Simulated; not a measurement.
Records of electronic-structure calculations.

**In3Bi (model cell, started as BiF3 type): the cell at rest**

The structure is cubic, space group Fm-3m (No. 225). The conventional cell has a = 7.586 Å, b = 7.586 Å, c = 7.586 Å, α = 90.00°, β = 90.00°, γ = 90.00°. Bi has 8 In at 3.29 Å nearest. In has 4 In at 3.29 Å and 4 Bi at 3.29 Å nearest. Nearest to In lie 8 In at 3.29 Å. Farther neighbours are not listed.

```xyz
4
Lattice="0.0000 3.7932 3.7932 3.7932 0.0000 3.7932 3.7932 3.7932 0.0000" Properties=species:S:1:pos:R:3 pbc="T T T"
Bi    0.0000    0.0000    0.0000
In    1.8966    1.8966    1.8966
In    5.6898    5.6898    5.6898
In    3.7932    3.7932    3.7932
```

* method: DFT PBEsol, scalar-relativistic, plane waves, norm-conserving pseudopotentials
* program: unnamed code
* settings of one run: cutoff 952.399 eV, 12×12×12 k-mesh, Methfessel-Paxton occupations, smearing width 0.2 eV
* cost: 4 runs, 1.9 min in all on 4 threads of Arm Neoverse V1, shared host (the runs of this entry)
* notes: The structure was built from a prototype and need not be the compound’s stable phase. Spin-orbit coupling is left out, which can matter for the heavy elements here. The starting cell was built on a prototype and not taken from a measurement, so the phase need not exist.
* space group after relaxation (within 0.01 Å): Fm-3m
* lattice constant a: 7.586 Å
* lattice constant b: 7.586 Å
* lattice constant c: 7.586 Å
* volume per atom: 27.3 Å³

The forces vanish by symmetry and the pressure is -0.003 GPa, within the tolerances set. The cell now holds 27.29 Å³/atom. The relaxation keeps the symmetry of its start, so it says nothing on stability against lower symmetry.

[Logs are printed without paths, hosts, clocks, repeated set-up lines and the standing remarks that a program may print on its own settings, such as how far it seeks lower states.]

[Hosts, paths, dates, database ids (printed as entryN), source tags and the programs' standing remarks are cut or masked in the printed files.]
